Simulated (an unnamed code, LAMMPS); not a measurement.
# An extra electron or hole in a frame of aqueous Na+ and BF4-, 5.0 mol of salt per kg of water from 300 K (78 atoms), part 2 of 5

Does an extra electron or hole in a frame of aqueous Na+ and BF4-, 5.0 mol of salt per kg of water from 300 K (78 atoms) stay spread out, or do the atoms trap it?

unnamed code; Kohn-Sham DFT, LDA, PAW (set soft_2), plane waves.

The cell: 2 B, 8 F, 22 O, 44 H and 2 Na. The network of contacts between molecules at the start is that of the classical potential that made the cell. Only the Γ point is sampled, in a cell whose shortest periodic width is 9 Å. The liquid is relaxed first.

So far. Step 2 (Single point at the start): The r.m.s. force at the start is 0.56 eV/Å. Step 3 (Relaxation): The relaxation converged after 25 steps, 6.07 eV below its start, with a largest force component of 0.041 eV/Å.

**4. Single point at the relaxed geometry**

The electronic structure is read at the final geometry, in a run of its own.

File input.yaml:

```yaml
crystal:
  lattice:
    - [9.29395, 0.0, 0.0]
    - [0.0, 9.29395, 0.0]
    - [0.0, 0.0, 9.29395]
  atoms:
    - { symbol: B, position: [0.4867, 0.55835, 0.90316] }
    - { symbol: F, position: [0.54915, 0.51983, 0.03248] }
    - { symbol: F, position: [0.5311, 0.69938, 0.86578] }
    - { symbol: F, position: [0.3394, 0.55135, 0.9075] }
    - { symbol: F, position: [0.53935, 0.46598, 0.79293] }
    - { symbol: B, position: [0.25757, 0.81346, 0.21972] }
    [... 66 atom lines left out ...]
    - { symbol: H, position: [0.82034, 0.78312, 0.7386] }
    - { symbol: O, position: [0.15516, 0.48546, 0.58257] }
    - { symbol: H, position: [0.10206, 0.49673, 0.67976] }
    - { symbol: H, position: [0.13026, 0.38585, 0.55607] }
    - { symbol: Na, position: [0.8932, 0.80738, 0.06576] }
    - { symbol: Na, position: [0.15932, 0.4004, 0.98533] }
kpoints:
  mp_grid: { grid: [1, 1, 1] }
hamiltonian:
  xc: lda
scf:
  occupations: { method: gaussian, width: 0.025 }
output:
  forces: true
  stress: true
  populations: true
  dos:
    method: { smearing: { sigma: 0.08 } }
    de: 0.1
    projected: { site_lists: { B: [B], F: [F], H: [H], Na: [Na], O: [O] } }
  eigenvalues: true
  write_density: true
  write_potential: true
  volumetric_format: npy
  elf: true
```

Command:

```console
dft run input.yaml --threads 4 --pin off --max-ram 8192MiB --backend cpu --events-out ev --progress --plain --runs-dir out
```

Numbers of over 12 decimals in the logs are rounded to 6 here.

The log of the run:

```text
[...]
Crystal: 78 atoms, lattice volume = 802.788 Å³
Basis set: ecut = 420 eV, 15659 PW (Γ)
Bands: 206, of which v1, the nominal top of the filled ones, is band 128 counted from 1 (127 counted from 0)
Symmetry: 1 space group operations
[...]
k-points: 1
[...]
SCF iter   1: F=—  HF=-22510.404377 eV  |F-HF|=—  |Δ(HF+E_count)|=         —  Δρ=9.47e-3  dr2=5.36e-1  ethr=1.77e-3  ⟨swp⟩=6.0  Hψ=931  notcnv=0  defer=48
[...]
SCF iter   9: F=-22510.208226 eV  HF=-22510.208226 eV  |F-HF|=3.93e-8  |Δ(HF+E_count)|=   1.22e-7  Δρ=2.14e-6  dr2=3.77e-8  ethr=3.91e-11  ⟨swp⟩=18.0  Hψ=1977  notcnv=0
SCF 1 converged in 9 iterations: F = -22510.208226 eV  dr2 = 3.77e-8
[...]
SCF converged after 9 iterations
Free energy (F): -22510.208226 eV
[...]
Internal energy: -22510.208226 eV  (E = F + TS)
E sigma→0 (E₀):  -22510.208226 eV
Fermi energy:    0.249555 eV
[...]
--- Forces (eV/Å), atoms counted from 1 ---
  atom   1  B     -0.01834960     0.02221184     0.01417490
  atom   2  F      0.00144160    -0.00729618     0.00136168
  atom   3  F      0.01249629    -0.00379793    -0.00932552
  atom   4  F     -0.00537935    -0.01805841     0.00088025
  atom   5  F      0.00753287    -0.00372358    -0.01020786
  atom   6  B      0.00920644    -0.01570048     0.00742549
  atom   7  F     -0.00713510     0.00020932     0.00196052
  atom   8  F      0.00204544     0.00009169    -0.00176572
  atom   9  F     -0.00530360     0.01117027    -0.00365176
  atom  10  F      0.00046433    -0.00079717    -0.00758941
  atom  11  O      0.00230174    -0.01653927    -0.01678902
  atom  12  H     -0.00128314     0.01285807     0.00735212
  atom  13  H     -0.00596935     0.00023896    -0.00443586
  atom  14  O      0.00363333    -0.00339563     0.00070031
[...]
atom  77  Na     0.00097616    -0.00073901     0.00327872
  atom  78  Na     0.00559968     0.02473176     0.00191918
  max |Σ_I F_I| component: 1.60e-4 eV/Å
--- Stress (GPa, compression-positive) ---
       -1.364810       0.254840       0.381199
        0.254840      -1.414132       0.205436
        0.381199       0.205436      -1.097909
  P = ⅓ Tr σ = -1.2923 GPa (-12.923 kbar)
--- Band table (eV) ---
[...]
--- Löwdin populations: 78 sites ---
  site symbol       q [e]
     0      B      2.1616
     1      F      7.3227
     2      F      7.3217
[...]
77     Na      8.2146
  spilling = 0.008640 (of n_electrons = 256.000000)
```

The job ended after 12 s (4 threads of Intel Xeon at 2.50GHz (Skylake/Cascade Lake), shared host; peak memory 0.83 GiB).

The run gave:

```yaml
free_energy: -22510.2082 eV
free_energy_per_atom: -288.5924 eV/atom
scf_cycles: 9
pressure: -1.292 GPa
r_m_s_force_component: 0.01109 eV/Å
longest_force: 0.04854 eV/Å
fermi_energy: 0.2496 eV
spacing_of_highest_filled_and_lowest_empty_level: 4.517 eV
spilling_of_the_projection: 0.00864
```

Löwdin charges by element and coordination (they lack the spilled electrons, 0.028 e an atom on average):

```
element  coordination  atoms  mean charge (e)  spread   least    most
      B           all      2            0.836  0.0026   0.833   0.838
      F           all      8           -0.331  0.0089  -0.351  -0.322
      F             1      6           -0.327  0.0047  -0.334  -0.322
      F             2      2           -0.342   0.009  -0.351  -0.333
      H           all     44            0.385  0.0134   0.366   0.438
     Na           all      2            0.787  0.0017   0.785   0.789
      O           all     22           -0.697  0.0341  -0.774  -0.653
      O             2     14           -0.677  0.0173  -0.710  -0.653
      O             3      8           -0.730  0.0295  -0.774  -0.689
```

States in the cell by windows of 1 eV, zero at the Fermi level; the larger projections on atomic orbitals stand beside the total:

```
from (eV)  to (eV)  total   O p   F p  H s
      -10       -9   21.3  11.3   3.9  5.0
       -9       -8   28.8  14.7   6.4  5.8
       -8       -7    7.1   4.6   0.6  1.6
       -7       -6   21.4   8.1  10.4  1.4
       -6       -5   30.1  14.6  12.2  1.2
       -5       -4   24.6  15.1   7.6  0.5
       -4       -3   28.4  27.8   0.1  0.1
       -3       -2   13.8  13.6   0.0  0.0
       -2        2    0.0   0.0   0.0  0.0
        2        3    2.0   0.0   0.0  1.0
        3        4    2.0   0.1   0.0  0.9
        4        5   10.0   0.6   0.1  4.1
```

The curve was stored every 0.100 eV, coarse against its broadening of 0.08 eV, so these counts are rough.

Between -26 and -10 eV lie 73 more states.

The levels nearest the highest filled one (over half full), pooled over k-points and spins:

```
level less the highest filled one (eV)  occupation
                                -0.619           2
                                -0.603           2
                                -0.464           2
                                -0.174           2
                               -0.0801           2
                                     0           2
                                  4.52           0
                                  6.12           0
                                  6.59           0
                                  6.73           0
                                  6.79           0
                                  6.95           0
```

Valence density in the ac plane at fractional y = 0.804, with atoms of B and F and H and Na within 0.2 Å of it. It is the smooth field of the valence electrons, not physical close to the nuclei.

Ten steps, logarithmic in the rise over the least value, from '_' (0 e/Å³) to '@' (16 e/Å³), each cell a mean:
```
__......____________________________________......__
__......__________________....__________........____
__....__________________........______..::----..____
________________________........______..--====::..__
______________________..::....________..--==--::____
____________________..----::..________..::==--..____
__________________..::----::..________..::--::..____
______......______..::----::__________..::::::..____
____..::....______....::::..________..::====--::____
....::::::..________..........____..::==++**++--..__
::::::::..______________..::--::..::--++++**++==--..
------::..______________::==++==--::--==========::::
--==--::________________::==****++--::............::
::--::..________________..--++**==::..____________..
........__________________::--==--..________________
__......____......__________..........______________
__::----::::::::::..__________..::--::..____________
..==****++--------::__________..--==--::..__________
::**%%%%**==::::--::__________..::====--..__________
::++##%%++--------::____________::--==--..__________
..::====--::--====--..__________..::::::....==++==..
____........--++**==::______________....__--%%@@%%--
__________..--++++==..____________________==%%@@%%==
____________..::::::______________________::++##++::
```
Columns run along a (9.3 Å), rows up along c (9.3 Å). Atoms in or near the plane, at fractional coordinates: B at (0.26, 0.22), F at (0.11, 0.21), H at (0.90, 0.54), H at (0.72, 0.53), H at (0.46, 0.75), H at (0.51, 0.51), H at (0.82, 0.74), Na at (0.89, 0.07).

Electrostatic potential energy in the ac plane at fractional y = 0.804, with atoms of B and F and H and Na within 0.2 Å of it. With pseudopotentials it is smooth inside the atoms' cores, unlike the true potential.

Values in eV, 13 rows by 16 columns, each cell a mean:
```
  4   4   3   4   5   5   5   5   5   5   5   4   4   2   0   2
  5   4   4   4   5   5   4   3   3   4   4   4   2  -1   4   5
  4   4   4   4   4   4   1 -11  -2   3   4   3  -2 -10   2   5
  4   4   4   4   4   3  -1 -19  -4   3   4   3  -5 -20   1   4
  4   2   1   3   3   4   2   1   3   4   4   3  -4  -8   2   4
  2  -4  -6   3   4   4   4   0  -6   2   1 -17 -26 -29 -23  -1
 -2  -1   3   4   5   5   4  -5 -30 -24  -5 -14  -6  -3 -14   0
  0   0   3   4   5   5   5   4  -5 -18  -1   4   4   4   4   3
  2   1   2   0  -1   3   5   6   5   3  -6   1   5   5   5   4
  1 -24 -21 -23 -33 -10   3   5   5   2 -17  -5   4   5   4   4
 -2 -33 -30 -24 -34 -11   3   5   5   5   2  -3   4   2   0   1
  2   2   2   0 -16 -16   4   5   6   6   6   5   2 -16 -33 -14
  2   4   4   3  -3  -3   5   5   5   6   5   5   2 -16 -34 -14
```
Columns run along a (9.3 Å; values clipped at the 3rd and 97th percentile), rows up along c (9.3 Å). Atoms in or near the plane, at fractional coordinates: B at (0.26, 0.22), F at (0.11, 0.21), H at (0.90, 0.54), H at (0.72, 0.53), H at (0.46, 0.75), H at (0.51, 0.51), H at (0.82, 0.74), Na at (0.89, 0.07).

Filled and empty levels are parted by 4.52 eV (at Γ alone); a local or semilocal functional tends to put such gaps too low. In a disordered cell it changes from sample to sample and from frame to frame. Mean Löwdin charges: B +0.84, F -0.33, H +0.38, Na +0.79, O -0.70 e (they miss 0.86 % of the electrons, so they add up to more than the cell's charge). The largest share in the top eV of filled states is O p (99 % of the projected weight), and in the lowest eV of empty states H s (54 % of the projected weight).

**5. An extra electron, atoms held**

The electron count changes by one with the atoms held: a vertical process, on a uniform background, with spin and a narrow Fermi–Dirac smearing. Its energy against the neutral cell hangs on the program's zero of potential.

File input.yaml:

```yaml
crystal:
  lattice:
    - [9.29395, 0.0, 0.0]
    - [0.0, 9.29395, 0.0]
    - [0.0, 0.0, 9.29395]
  atoms:
    [... the 78 atom lines of step 4 ...]
total_charge: -1
kpoints:
  mp_grid: { grid: [1, 1, 1] }
hamiltonian:
  xc: lda
scf:
  occupations: { method: fermi_dirac, width: 0.01 }
  lower_state_search: "off"
output:
  forces: true
  stress: true
  populations: true
  dos:
    method: { smearing: { sigma: 0.08 } }
    de: 0.1
    projected: { site_lists: { B: [B], F: [F], H: [H], Na: [Na], O: [O] } }
  eigenvalues: true
  write_density: true
  write_potential: true
  volumetric_format: npy
magnetization:
  spin_polarized: true
  initial_magnetization: 1
```

The log of the run:

```text
[...]
Crystal: 78 atoms, lattice volume = 802.788 Å³
Basis set: ecut = 420 eV, 15659 PW (Γ)
Bands: 207, of which v1, the nominal top of the filled ones, is band 129 counted from 1 (128 counted from 0)
Symmetry: 1 space group operations
[...]
k-points: 1
[... 15 lines on functional and potentials left out ...]
Starting moments: Σ|m| = 1 μB on 78 of 78 sites
[...]
SCF iter   1: F=—  HF=-22555.230847 eV  |F-HF|=—  |Δ(HF+E_count)|=         —  Δρ=6.42e-2 (↑5.94e-2 ↓6.42e-2)  dr2=1.46e2  dr2_m=4.16e-1  M=1.000 μB ∫|m|=1.012 μB  β_m=1.00  ethr=3.10e-3  ⟨swp⟩=6.0  Hψ=1846  notcnv=0  defer=54
[...]
spin=Collinear: Resta preconditioning applied to the charge; magnetization (m = ρ↑ − ρ↓) channel mixes plain (no charge-response kernel on spin).
SCF iter   2: F=—  HF=-22521.209012 eV  |F-HF|=—  |Δ(HF+E_count)|=         —  Δρ=2.90e-2 (↑2.71e-2 ↓2.90e-2)  dr2=3.12e1  dr2_m=3.74e-1  M=0.545 μB ∫|m|=0.603 μB  β_m=0.30  ethr=3.10e-3  ⟨swp⟩=3.0  Hψ=760  notcnv=0  defer=144
[...]
SCF iter   8: F=—  HF=-22507.783872 eV  |F-HF|=—  |Δ(HF+E_count)|=   3.78e-3  Δρ=1.04e-3 (↑1.04e-3 ↓1.03e-3)  dr2=9.48e-4  dr2_m=7.59e-3  M=0.979 μB ∫|m|=0.995 μB  β_m=0.30  ethr=2.04e-6  ⟨swp⟩=2.5  Hψ=544  notcnv=0  defer=144
[...]
spin-set hold released at iteration 8 (site moments contracting): the magnetisation degrees of freedom join the quasi-Newton model from the next iteration; the mixer history was flushed
SCF iter   9: F=—  HF=-22507.786389 eV  |F-HF|=—  |Δ(HF+E_count)|=   2.52e-3  Δρ=7.56e-4 (↑7.56e-4 ↓7.44e-4)  dr2=5.88e-4  dr2_m=4.00e-3  M=0.987 μB ∫|m|=1.004 μB  β_m=0.65  ethr=3.69e-7  ⟨swp⟩=2.0  Hψ=523  notcnv=0  defer=144
SCF iter  10: F=—  HF=-22507.789442 eV  |F-HF|=—  |Δ(HF+E_count)|=   3.05e-3  Δρ=7.06e-5 (↑6.68e-5 ↓7.06e-5)  dr2=1.05e-4  dr2_m=8.13e-6  M=0.997 μB ∫|m|=1.019 μB  β_m=0.63  ethr=2.29e-7  ⟨swp⟩=3.0  Hψ=570  notcnv=0  defer=144
[...]
SCF iter  15: F=-22507.790628 eV  HF=-22507.790628 eV  |F-HF|=5.47e-9  |Δ(HF+E_count)|=   2.68e-8  Δρ=6.02e-7 (↑5.05e-7 ↓6.02e-7)  dr2=8.46e-9  dr2_m=1.15e-9  M=0.997 μB ∫|m|=1.019 μB  β_m=0.79  ethr=2.53e-11  ⟨swp⟩=6.0  Hψ=2011  notcnv=0
SCF iter  16: F=-22507.790628 eV  HF=-22507.790628 eV  |F-HF|=4.73e-11  |Δ(HF+E_count)|=   7.23e-9  Δρ=1.67e-7 (↑1.67e-7 ↓1.62e-7)  dr2=7.53e-10  dr2_m=4.05e-11  M=0.997 μB ∫|m|=1.019 μB  ethr=3.29e-12  ⟨swp⟩=6.0  Hψ=1819  notcnv=0
SCF 1 converged in 16 iterations: F = -22507.790628 eV  dr2 = 7.53e-10
[...]
SCF converged after 16 iterations
Magnetization: 0.9968 μB (128.9984 up, 128.0016 down)
Absolute magnetization: 1.0203 μB (∫|ρ↑−ρ↓|, with the PAW one-centre terms)
[...]
Per-site moments (μB) at R_I (Å): [(0.000751276, 0.565594), (0.00130222, 0.570025), (0.00231018, 0.584671), (0.000816256, 0.565594), (0.00202077, 0.587139), [...]
Free energy (F): -22507.790628 eV
[...]
Internal energy: -22507.790392 eV  (E = F + TS)
E sigma→0 (E₀):  -22507.790510 eV
Entropy (-TS):   -0.000235 eV (-0.003 meV/atom)
Fermi energy:    2.404112 eV
[...]
Σ components = -22507.790628   (vs F -22507.790628, Δ=0.00e0)
--- Forces (eV/Å), atoms counted from 1 ---
  atom   1  B      0.05823515     0.06600388    -0.13504309
  atom   2  F      0.00545632    -0.01668621     0.07138954
  atom   3  F      0.01892845    -0.08105663     0.09598048
  atom   4  F     -0.07193845    -0.02739968     0.04074666
[...]
atom  78  Na     0.02902984     0.02018770    -0.01511303
  max |Σ_I F_I| component: 1.53e-4 eV/Å
--- Stress (GPa, compression-positive) ---
       -1.148718       0.247646       0.372551
        0.247646      -1.174738       0.184722
        0.372551       0.184722      -0.920046
  P = ⅓ Tr σ = -1.0812 GPa (-10.812 kbar)
--- Band table (eV) ---
[...]
--- Löwdin populations: 78 sites ---
  site symbol       q [e]    m [muB]
     0      B      2.1740     0.0107
     1      F      7.3258     0.0019
     2      F      7.3234     0.0034
[...]
77     Na      8.2929     0.0766
  spilling = 0.009033 (of n_electrons = 257.000000)
```

Wall time 26 s (4 threads); peak memory 1.2 GiB; 90 s of CPU time.

An extra electron, atoms held: the energy stands 2.42 eV above that of the reference, with a moment of 1.00 μB.

The levels nearest the highest filled one (over half full), pooled over k-points and spins:

```
level less the highest filled one (eV)  occupation
                                 -4.54           1
                                 -4.45           1
                                 -4.44           1
                                     0       0.998
                                 0.129       0.002
                                  1.59           0
                                  1.79           0
                                  2.06           0
```

Spin density in the ac plane at fractional y = 0.804, with atoms of B and F and H and Na within 0.2 Å of it.

Ten even steps from '_' (-0.31 × 1e-3 e/Å³) to '@' (4.31 × 1e-3 e/Å³), each cell a mean:
```
......::------::::::--------------------::::......::
......::----==------------::::----==----::......::::
::..::::--==============--::::::--==--::______....::
::::------======++++++++==--::--====--..________..::
------========++++****%%%%++========--..______..::::
----------====++++++**%%@@##++++++====::......::::--
------------==++++++----======++++====--::::::::----
----::::::::==++++==::__..::--======--::..__..::::--
--::::::::::==++++++--....::--====--::____..__..::--
::::::--::--==++++++====------------..__--++..__::::
..__..::----====++++++++++==......::::__::--__::--::
______..::--======++++**++::..--__..::..____..----..
______..::------========--..**%%..__::::::..::----..
..__....::::------------..__::::____::::----------::
::::::::::::::::::::::::..________..::------------::
----::::::::::....::::::::......::----::::::--------
::........::::......::::::::::--====::::::::::------
..__::::__........::::::::::::::::..__....::::::::::
..::%%##..__....::::::::::::::::..________..::::::::
....--..__..::::::::::::::::::..__________..::::::::
....____......______..::::::::::..______............
::......::..________..::::::::::::............::....
::::::::::::..______..::::::::::::::::::::....--::..
::::::::--::::......::::------------------::........
```
Columns run along a (9.3 Å), rows up along c (9.3 Å). Atoms in or near the plane, at fractional coordinates: B at (0.26, 0.22), F at (0.11, 0.21), H at (0.90, 0.54), H at (0.72, 0.53), H at (0.46, 0.75), H at (0.51, 0.51), H at (0.82, 0.74), Na at (0.89, 0.07).

[end of part 2 of 5]

[Logs are printed without paths, hosts, clocks, repeated set-up lines and the standing remarks that a program may print on its own settings, such as how far it seeks lower states.]

[Hosts, paths, dates, database ids (printed as entryN), source tags and the programs' standing remarks are cut or masked in the printed files.]
